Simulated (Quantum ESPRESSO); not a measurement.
# CO2 (invented, CdI2 type): band edges, effective masses and transport, part 5 of 6

Wanted: the gap, valleys, effective masses and constant-relaxation-time transport of CO2 (invented, CdI2 type).

Quantum ESPRESSO 7.5; DFT PBEsol, scalar-relativistic, plane waves, GBRV ultrasoft pseudopotentials.

So far, gap on the ground-state mesh (eV): step 2 (a first look on a coarse mesh) 4.61; step 3 (relaxing the structure) 4.79. The relaxed cell has a = 2.348, c = 5.104 Å (conventional setting).

## 7. Search between mesh points

An extremum need not lie on a mesh point. Small steps around each candidate give slope and curvature, and a Newton step moves towards the true extremum.

The input, bands.in:

```
&CONTROL
  verbosity = 'high'
  calculation = 'bands'
  prefix      = 'x'
  outdir      = './tmp'
  pseudo_dir  = './pseudo'
/
&SYSTEM
  nbnd = 17
  ibrav       = 0
  nat         = 3
  ntyp        = 2
  ecutwfc     = 45.0
  ecutrho     = 270.0
  occupations = 'fixed'
/
&ELECTRONS
  diago_full_acc = .true.
  diago_thr_init = 1.0d-9
  conv_thr         = 1.0d-12
  mixing_beta      = 0.7
  electron_maxstep = 100
/
ATOMIC_SPECIES
 C      12.0110  C.upf
 O      15.9990  O.upf
CELL_PARAMETERS angstrom
     2.348070461    0.000000000    0.000000000
    -1.174035231    2.033488669    0.000000000
     0.000000000    0.000000000    5.103641151
ATOMIC_POSITIONS crystal
 C      0.000000000   0.000000000   0.000000000
 O      0.333333333   0.666666667   0.171556534
 O      0.666666667   0.333333333   0.828443466
K_POINTS crystal
 38
   0.000000000  0.166666667 -0.125000000 1
   0.028754844  0.152289245 -0.125000000 1
   0.000000000  0.191569092 -0.125000000 1
   0.000000000  0.166666667 -0.062500000 1
   0.020332745  0.174108968 -0.125000000 1
   0.020332745  0.138891620 -0.125000000 1
   0.020332745  0.156500294 -0.080805826 1
   0.020332745  0.156500294 -0.169194174 1
      [... 30 more points cut here ...]
```

Started as:

```
OMP_NUM_THREADS=1 mpirun -n 4 pw.x -nk 4 -in bands.in > bands.out
```

The log of the run:

```text
[banner, memory and clock lines left out]
Program PWSCF v.7.5

     Atomic positions and unit cell read from directory:
     ./tmp/x.save/

     Message from routine setup:
     using ibrav=0 with symmetry is DISCOURAGED, use correct ibrav instead

     G-vector sticks info

     bravais-lattice index     =            0
     lattice parameter (alat)  =       4.4372  a.u.
     unit-cell volume          =     164.4484 (a.u.)^3
     number of atoms/cell      =            3
     number of atomic types    =            2
     number of electrons       =        16.00
     number of Kohn-Sham states=           17
     kinetic-energy cutoff     =      45.0000  Ry
     charge density cutoff     =     270.0000  Ry
     Exchange-correlation= SLA  PW   PSX  PSC
                           (   1   4  10   8   0   0   0)

     celldm(1)=   4.437210  celldm(2)=   0.000000  celldm(3)=   0.000000
     celldm(4)=   0.000000  celldm(5)=   0.000000  celldm(6)=   0.000000

     crystal axes: (cart. coord. in units of alat)
               a(1) = (   1.000000   0.000000   0.000000 )
               a(2) = (  -0.500000   0.866025   0.000000 )
               a(3) = (   0.000000   0.000000   2.173547 )

     reciprocal axes: (cart. coord. in units 2 pi/alat)
               b(1) = (  1.000000  0.577350 -0.000000 )
               b(2) = (  0.000000  1.154701  0.000000 )
               b(3) = (  0.000000 -0.000000  0.460077 )

     PseudoPot. # 1 for C  read from file:
     ./pseudo/C.upf
     Pseudo is Ultrasoft + core correction, Zval =  4.0
     Using radial grid of  721 points,  4 beta functions with:
                l(1) =   0
                l(2) =   0
                l(3) =   1
                l(4) =   1
     Q(r) pseudized with  8 coefficients,  rinner =    1.100   1.100   1.100

     PseudoPot. # 2 for O  read from file:
     ./pseudo/O.upf
     Pseudo is Ultrasoft + core correction, Zval =  6.0
     Using radial grid of  737 points,  5 beta functions with:
                l(1) =   0
                l(2) =   0
                l(3) =   1
                l(4) =   1
                l(5) =   2
     Q(r) pseudized with  8 coefficients,  rinner =    0.900   0.900   0.900
                                                       0.900   0.900

     atomic species   valence    mass     pseudopotential
     C                 4.00    12.01100     C ( 1.00)
     O                 6.00    15.99900     O ( 1.00)

     12 Sym. Ops., with inversion, found

   Cartesian axes

     site n.     atom                  positions (alat units)
         1        C      tau(   1) = (   0.0000000   0.0000000   0.0000000  )
         2        O      tau(   2) = (  -0.0000000   0.5773503   0.3728862  )
         3        O      tau(   3) = (   0.5000000   0.2886751   1.8006607  )

   Crystallographic axes

     site n.     atom                  positions (cryst. coord.)
         1        C      tau(   1) = (  0.0000000  0.0000000  0.0000000  )
         2        O      tau(   2) = (  0.3333333  0.6666667  0.1715565  )
         3        O      tau(   3) = (  0.6666667  0.3333333  0.8284435  )

     number of k points=    38
                       cart. coord. in units 2pi/alat
        k(    1) = (   0.0000000   0.1924501  -0.0575097), wk =   0.0526316
        k(    2) = (   0.0287548   0.1924501  -0.0575097), wk =   0.0526316
        k(    3) = (   0.0000000   0.2212049  -0.0575097), wk =   0.0526316
        k(    4) = (   0.0000000   0.1924501  -0.0287548), wk =   0.0526316
        k(    5) = (   0.0203327   0.2127828  -0.0575097), wk =   0.0526316
        k(    6) = (   0.0203327   0.1721173  -0.0575097), wk =   0.0526316
        [...]

                       cryst. coord.
        k(    1) = (   0.0000000   0.1666667  -0.1250000), wk =   0.0526316
        k(    2) = (   0.0287548   0.1522892  -0.1250000), wk =   0.0526316
        k(    3) = (   0.0000000   0.1915691  -0.1250000), wk =   0.0526316
        k(    4) = (   0.0000000   0.1666667  -0.0625000), wk =   0.0526316
        k(    5) = (   0.0203327   0.1741090  -0.1250000), wk =   0.0526316
        k(    6) = (   0.0203327   0.1388916  -0.1250000), wk =   0.0526316
        [...]

     Dense  grid:    12357 G-vectors     FFT dimensions: (  24,  24,  54)

     Smooth grid:     6761 G-vectors     FFT dimensions: (  20,  20,  45)

     Dynamical RAM for                 wfc:       0.22 MB

     Dynamical RAM for     wfc (w. buffer):       0.22 MB

     Dynamical RAM for           str. fact:       0.38 MB

     Dynamical RAM for           local pot:       0.00 MB

     Dynamical RAM for          nlocal pot:       0.43 MB

     Dynamical RAM for                qrad:       1.88 MB

     Dynamical RAM for          rho,v,vnew:       1.28 MB

     Dynamical RAM for           G-vectors:       0.76 MB

     Dynamical RAM for          h,s,v(r/c):       0.05 MB

     Dynamical RAM for          <psi|beta>:       0.01 MB

     Dynamical RAM for                 psi:       0.43 MB

     Dynamical RAM for                hpsi:       0.43 MB

     Dynamical RAM for                spsi:       0.43 MB

     Dynamical RAM for      wfcinit/wfcrot:       0.44 MB

     Dynamical RAM for           addusdens:       5.23 MB

     Check: negative core charge=   -0.000004

     The potential is recalculated from file :
     ./tmp/x.save/charge-density

     Starting wfcs are   12 randomized atomic wfcs +    5 random wfcs

     Band Structure Calculation
     Davidson diagonalization with overlap

     Computing kpt #:     1  of    10 on this pool

     Computing kpt #:     2  of    10 on this pool

     Computing kpt #:     3  of    10 on this pool

     Computing kpt #:     4  of    10 on this pool

     Computing kpt #:     5  of    10 on this pool

     Computing kpt #:     6  of    10 on this pool

     Computing kpt #:     7  of    10 on this pool

     Computing kpt #:     8  of    10 on this pool

     Computing kpt #:     9  of    10 on this pool

     Computing kpt #:    10  of    10 on this pool

     ethr =  1.00E-09,  avg # of iterations = 26.1

     End of band structure calculation

          k = 0.0000 0.1925-0.0575 (   837 PWs)   bands (ev):

   -19.2767 -13.9096  -1.9184  -0.4663   1.4130   2.4718   3.8907   4.6551
    11.0485  12.3934  12.7812  13.3259  16.9380  25.3550  25.4701  28.8049
    31.7560

          k = 0.0288 0.1925-0.0575 (   838 PWs)   bands (ev):

   -19.2608 -13.8982  -1.9160  -0.4600   1.1870   2.6375   3.9001   4.5798
    11.0931  12.3574  12.8346  13.3415  16.9486  25.3484  25.4655  28.7481
    31.5509

          k = 0.0000 0.2212-0.0575 (   839 PWs)   bands (ev):

   -19.0495 -13.7514  -1.9893  -1.0689   1.1158   2.0321   3.9439   4.6619
    10.8827  12.6170  13.0025  13.7134  17.2150  24.9083  25.3611  28.6534
    31.5388

          k = 0.0000 0.1925-0.0288 (   838 PWs)   bands (ev):

   -19.2777 -13.9056  -1.9498  -0.4607   1.4130   2.4631   3.9450   4.6550
    11.0502  12.3743  12.7822  13.3131  16.9599  25.3882  25.4362  28.7590
    31.5155

     [... levels at further points cut ...]
          k = 0.2222 0.3646 0.0203 (   843 PWs)   bands (ev):

   -16.6458 -12.6027  -5.1430  -3.7682  -0.9081   0.8270   2.7266   4.6491
    11.3732  13.4467  14.6170  15.5557  19.2212  24.2304  25.1741  26.2459
    30.8245

     XML data file, pseudopotentials, collected wavefunctions
```

Elapsed: 1.5 s, on 4 MPI ranks of Arm Neoverse V2, shared host; peak memory 0.09 GiB; 5.6 s of CPU time.

## 8. Search between mesh points

Edit bands.in of step 7 so:

```diff
@@ -36,10 +36,10 @@
  38
-   0.000000000  0.166666667 -0.125000000 1
-   0.028754844  0.152289245 -0.125000000 1
-   0.000000000  0.191569092 -0.125000000 1
-   0.000000000  0.166666667 -0.062500000 1
-   0.020332745  0.174108968 -0.125000000 1
-   0.020332745  0.138891620 -0.125000000 1
-   0.020332745  0.156500294 -0.080805826 1
-   0.020332745  0.156500294 -0.169194174 1
+   0.000000000  0.186298753 -0.116152827 1
+   0.009584948  0.181506279 -0.116152827 1
+   0.000000000  0.194599561 -0.116152827 1
+   0.000000000  0.186298753 -0.095319494 1
+   0.006777582  0.188779520 -0.116152827 1
+   0.006777582  0.177040404 -0.116152827 1
+   0.006777582  0.182909962 -0.101421436 1
+   0.006777582  0.182909962 -0.130884219 1
       [... 30 more points cut here ...]
```

The log of the run:

```text
[banner, memory and clock lines left out]
Program PWSCF v.7.5

     Atomic positions and unit cell read from directory:
     ./tmp/x.save/

     Message from routine setup:
     using ibrav=0 with symmetry is DISCOURAGED, use correct ibrav instead

     G-vector sticks info

     bravais-lattice index     =            0
     lattice parameter (alat)  =       4.4372  a.u.
     unit-cell volume          =     164.4484 (a.u.)^3
     number of atoms/cell      =            3
     number of atomic types    =            2
     number of electrons       =        16.00
[...]
k = 0.0096 0.2151-0.0534 (   838 PWs)   bands (ev):

   -19.0984 -13.7841  -1.9599  -0.9579   1.1475   2.1479   3.9425   4.6540
[...]
31.5225

          k = 0.0000 0.2247-0.0534 (   841 PWs)   bands (ev):

[...]
31.4755

          k = 0.0000 0.2151-0.0439 (   843 PWs)   bands (ev):

[...]
31.4495

     [... levels at further points cut ...]
          k = 0.2169 0.3689 0.0068 (   843 PWs)   bands (ev):

   -16.6319 -12.5989  -5.1525  -3.7850  -0.9106   0.8137   2.7162   4.6527
    11.3828  13.4516  14.6265  15.5623  19.2329  24.2485  25.1271  26.2722
    30.7929

     XML data file, pseudopotentials, collected wavefunctions
```

The job ended after 1.5 s (4 MPI ranks; peak memory 0.09 GiB; 5.5 s of CPU time).

## 9. Curvature at the band edges

Central differences along 13 directions give the curvature at each extremum. Two step lengths are used, which the caption names.

Edit bands.in of step 8 so:

```diff
@@ -35,11 +35,11 @@
 K_POINTS crystal
- 38
-   0.000000000  0.186298753 -0.116152827 1
-   0.009584948  0.181506279 -0.116152827 1
-   0.000000000  0.194599561 -0.116152827 1
-   0.000000000  0.186298753 -0.095319494 1
-   0.006777582  0.188779520 -0.116152827 1
-   0.006777582  0.177040404 -0.116152827 1
-   0.006777582  0.182909962 -0.101421436 1
-   0.006777582  0.182909962 -0.130884219 1
-      [... 30 more points cut here ...]
+ 159
+   0.000000000 -0.500000000  0.000000000 1
+   0.014948281 -0.507474141  0.000000000 1
+   0.000000000 -0.487054409  0.000000000 1
+   0.000000000 -0.500000000  0.032490789 1
+   0.010570031 -0.496131100  0.000000000 1
+   0.010570031 -0.514438931  0.000000000 1
+   0.010570031 -0.505285015  0.022974457 1
+   0.010570031 -0.505285015 -0.022974457 1
+      [... 151 more points cut here ...]
```

The log of the run:

```text
[banner, memory and clock lines left out]
Program PWSCF v.7.5

     Atomic positions and unit cell read from directory:
     ./tmp/x.save/

     Message from routine setup:
     using ibrav=0 with symmetry is DISCOURAGED, use correct ibrav instead

     G-vector sticks info

     bravais-lattice index     =            0
     lattice parameter (alat)  =       4.4372  a.u.
     unit-cell volume          =     164.4484 (a.u.)^3
     number of atoms/cell      =            3
     number of atomic types    =            2
     number of electrons       =        16.00
     number of Kohn-Sham states=           17
     kinetic-energy cutoff     =      45.0000  Ry
     charge density cutoff     =     270.0000  Ry
     Exchange-correlation= SLA  PW   PSX  PSC
                           (   1   4  10   8   0   0   0)

     celldm(1)=   4.437210  celldm(2)=   0.000000  celldm(3)=   0.000000
     celldm(4)=   0.000000  celldm(5)=   0.000000  celldm(6)=   0.000000

     crystal axes: (cart. coord. in units of alat)
               a(1) = (   1.000000   0.000000   0.000000 )
               a(2) = (  -0.500000   0.866025   0.000000 )
               a(3) = (   0.000000   0.000000   2.173547 )

     reciprocal axes: (cart. coord. in units 2 pi/alat)
               b(1) = (  1.000000  0.577350 -0.000000 )
               b(2) = (  0.000000  1.154701  0.000000 )
               b(3) = (  0.000000 -0.000000  0.460077 )

     PseudoPot. # 1 for C  read from file:
     ./pseudo/C.upf
     Pseudo is Ultrasoft + core correction, Zval =  4.0
     Using radial grid of  721 points,  4 beta functions with:
                l(1) =   0
                l(2) =   0
                l(3) =   1
                l(4) =   1
     Q(r) pseudized with  8 coefficients,  rinner =    1.100   1.100   1.100

     PseudoPot. # 2 for O  read from file:
     ./pseudo/O.upf
     Pseudo is Ultrasoft + core correction, Zval =  6.0
     Using radial grid of  737 points,  5 beta functions with:
                l(1) =   0
                l(2) =   0
                l(3) =   1
                l(4) =   1
                l(5) =   2
     Q(r) pseudized with  8 coefficients,  rinner =    0.900   0.900   0.900
                                                       0.900   0.900

     atomic species   valence    mass     pseudopotential
     C                 4.00    12.01100     C ( 1.00)
     O                 6.00    15.99900     O ( 1.00)

     12 Sym. Ops., with inversion, found

   Cartesian axes

     site n.     atom                  positions (alat units)
         1        C      tau(   1) = (   0.0000000   0.0000000   0.0000000  )
         2        O      tau(   2) = (  -0.0000000   0.5773503   0.3728862  )
         3        O      tau(   3) = (   0.5000000   0.2886751   1.8006607  )

   Crystallographic axes

     site n.     atom                  positions (cryst. coord.)
         1        C      tau(   1) = (  0.0000000  0.0000000  0.0000000  )
         2        O      tau(   2) = (  0.3333333  0.6666667  0.1715565  )
         3        O      tau(   3) = (  0.6666667  0.3333333  0.8284435  )

     number of k points=   159
                       cart. coord. in units 2pi/alat
        k(    1) = (   0.0000000  -0.5773503   0.0000000), wk =   0.0125786
        k(    2) = (   0.0149483  -0.5773503   0.0000000), wk =   0.0125786
        k(    3) = (   0.0000000  -0.5624020   0.0000000), wk =   0.0125786
        k(    4) = (   0.0000000  -0.5773503   0.0149483), wk =   0.0125786
        k(    5) = (   0.0105700  -0.5667802   0.0000000), wk =   0.0125786
        k(    6) = (   0.0105700  -0.5879203   0.0000000), wk =   0.0125786
        [...]

                       cryst. coord.
        k(    1) = (   0.0000000  -0.5000000   0.0000000), wk =   0.0125786
        k(    2) = (   0.0149483  -0.5074741   0.0000000), wk =   0.0125786
        k(    3) = (   0.0000000  -0.4870544   0.0000000), wk =   0.0125786
        k(    4) = (   0.0000000  -0.5000000   0.0324908), wk =   0.0125786
        k(    5) = (   0.0105700  -0.4961311   0.0000000), wk =   0.0125786
        k(    6) = (   0.0105700  -0.5144389   0.0000000), wk =   0.0125786
        [...]

     Dense  grid:    12357 G-vectors     FFT dimensions: (  24,  24,  54)

     Smooth grid:     6761 G-vectors     FFT dimensions: (  20,  20,  45)

     Dynamical RAM for                 wfc:       0.22 MB

     Dynamical RAM for     wfc (w. buffer):       0.22 MB

     Dynamical RAM for           str. fact:       0.38 MB

     Dynamical RAM for           local pot:       0.00 MB

     Dynamical RAM for          nlocal pot:       0.43 MB

     Dynamical RAM for                qrad:       1.88 MB

     Dynamical RAM for          rho,v,vnew:       1.28 MB

     Dynamical RAM for           G-vectors:       0.76 MB

     Dynamical RAM for          h,s,v(r/c):       0.05 MB

     Dynamical RAM for          <psi|beta>:       0.01 MB

     Dynamical RAM for                 psi:       0.43 MB

     Dynamical RAM for                hpsi:       0.43 MB

     Dynamical RAM for                spsi:       0.43 MB

     Dynamical RAM for      wfcinit/wfcrot:       0.44 MB

     Dynamical RAM for           addusdens:       5.23 MB

     Check: negative core charge=   -0.000004

     The potential is recalculated from file :
     ./tmp/x.save/charge-density

     Starting wfcs are   12 randomized atomic wfcs +    5 random wfcs

     Band Structure Calculation
     Davidson diagonalization with overlap

     Computing kpt #:     1  of    40 on this pool

     Computing kpt #:     2  of    40 on this pool

     Computing kpt #:     3  of    40 on this pool

     Computing kpt #:     4  of    40 on this pool

     Computing kpt #:     5  of    40 on this pool

     Computing kpt #:     6  of    40 on this pool

     Computing kpt #:     7  of    40 on this pool

     Computing kpt #:     8  of    40 on this pool

     Computing kpt #:     9  of    40 on this pool

     Computing kpt #:    10  of    40 on this pool

     Computing kpt #:    11  of    40 on this pool

     Computing kpt #:    12  of    40 on this pool

     Computing kpt #:    13  of    40 on this pool

     Computing kpt #:    14  of    40 on this pool

     Computing kpt #:    15  of    40 on this pool

     Computing kpt #:    16  of    40 on this pool

[...]
Computing kpt #:    33  of    40 on this pool

     Computing kpt #:    34  of    40 on this pool

     Computing kpt #:    35  of    40 on this pool

     Computing kpt #:    36  of    40 on this pool

     Computing kpt #:    37  of    40 on this pool

     Computing kpt #:    38  of    40 on this pool

     Computing kpt #:    39  of    40 on this pool

     Computing kpt #:    40  of    40 on this pool

     ethr =  1.00E-09,  avg # of iterations = 24.3

     End of band structure calculation

          k = 0.0000-0.5774 0.0000 (   844 PWs)   bands (ev):

   -15.0851 -13.2830  -6.6024  -4.3926  -0.9304   1.3629   3.9892   4.2263
     9.4432  12.9341  14.6270  16.2370  20.3525  22.5450  23.3995  28.6632
    30.9550

          k = 0.0149-0.5774 0.0000 (   840 PWs)   bands (ev):

   -15.0814 -13.2813  -6.6036  -4.3883  -0.9481   1.3583   3.9943   4.2129
     9.4581  12.9506  14.6245  16.2358  20.3600  22.5473  23.4043  28.6624
    30.9533

          k = 0.0000-0.5624 0.0000 (   846 PWs)   bands (ev):

   -15.1137 -13.2642  -6.6015  -4.3725  -0.9264   1.3559   3.9917   4.2278
     9.4464  12.9362  14.6241  16.2338  20.3373  22.5216  23.4442  28.6490
    30.9683

          k = 0.0000-0.5774 0.0149 (   846 PWs)   bands (ev):

   -15.0851 -13.2831  -6.6027  -4.3929  -0.9304   1.3643   3.9891   4.2261
     9.4433  12.9354  14.6272  16.2312  20.3595  22.5343  23.4037  28.6552
    30.8293

     [... levels at further points cut ...]
          k = 0.2341 0.3583-0.0173 (   842 PWs)   bands (ev):

   -16.6316 -12.6033  -5.1956  -3.7305  -0.9269   0.8265   2.7522   4.6437
    11.3321  13.4795  14.5719  15.6022  19.2211  24.1367  25.1254  26.3885
    30.7354

     XML data file, pseudopotentials, collected wavefunctions
```

The job ended after 3.5 s (4 MPI ranks; peak memory 0.09 GiB).

This step gave:

```yaml
gap: 4.781 eV
least_direct_gap_at_the_extrema: 5.217 eV
```

Principal masses from central differences at 0.008 and 0.03 1/Å; none where several bands meet, where no mass tensor could be fitted or where the gap at the point is too small for a parabola; 0.04 and 0.08 1/Å away from Γ, extrapolated to zero step, since the plane-wave count jumps with k. Band extrema:

| band | point | k1 | k2 | k3 | valleys in the zone | degeneracy | E - E_VBM (eV) | direct gap there (eV) | m1 (m_e) | m2 (m_e) | m3 (m_e) | DOS mass of one valley (m_e) | conductivity mass (m_e) | non-parabolicity (1/eV) |
| --- | --- | --- | --- | --- | --- | --- | --- | --- | --- | --- | --- | --- | --- | --- |
| conduction | M | 0 | 0.5 | 0 | 3 | 1 | 4.781 | 5.217 | 0.408 | 1.87 | 56.1 | 3.5 | 0.999 | - |
| valence | (0,0.19,-0.11) | 0 | 0.1869 | -0.1117 | 6 | 1 | 0 | 6.253 | - | - | - | - | - | - |
| valence | Γ-K 0.65 | 0.2168 | 0.2168 | 0 | 6 | 1 | -0.0086 | 6.735 | 1.54 | 2.11 | 4.59 | 2.47 | 2.24 | - |

Cartesian directions of the cell. Directional masses, by row:

```csv
band,point,branch from the edge,offset from the edge (eV),m along 100 (m_e),m along 010 (m_e),m along 001 (m_e),m along 110 (m_e),m along 101 (m_e),m along 011 (m_e),m along 111 (m_e)
conduction,M,1,0,0.408,1.88,46.1,0.671,0.809,4.38,1.03
valence,"(0,0.19,-0.11)",1,0,0.301,2.15,-,0.528,0.602,4.27,0.791
valence,Γ-K 0.65,1,0,1.94,1.66,4.58,1.57,2.84,2.38,2.03
```

The refined gap is 4.781 eV, 8 meV under the value on the ground-state mesh, which misses an extremum.

[end of part 5 of 6]

[Launcher and loader lines and one remark on files are left out of these logs.]

[Logs are printed without paths, hosts, clocks, repeated set-up lines and the standing remarks that a program may print on its own settings, such as how far it seeks lower states.]

[Hosts, paths, dates, database ids (printed as entryN), source tags and the programs' standing remarks are cut or masked in the printed files.]
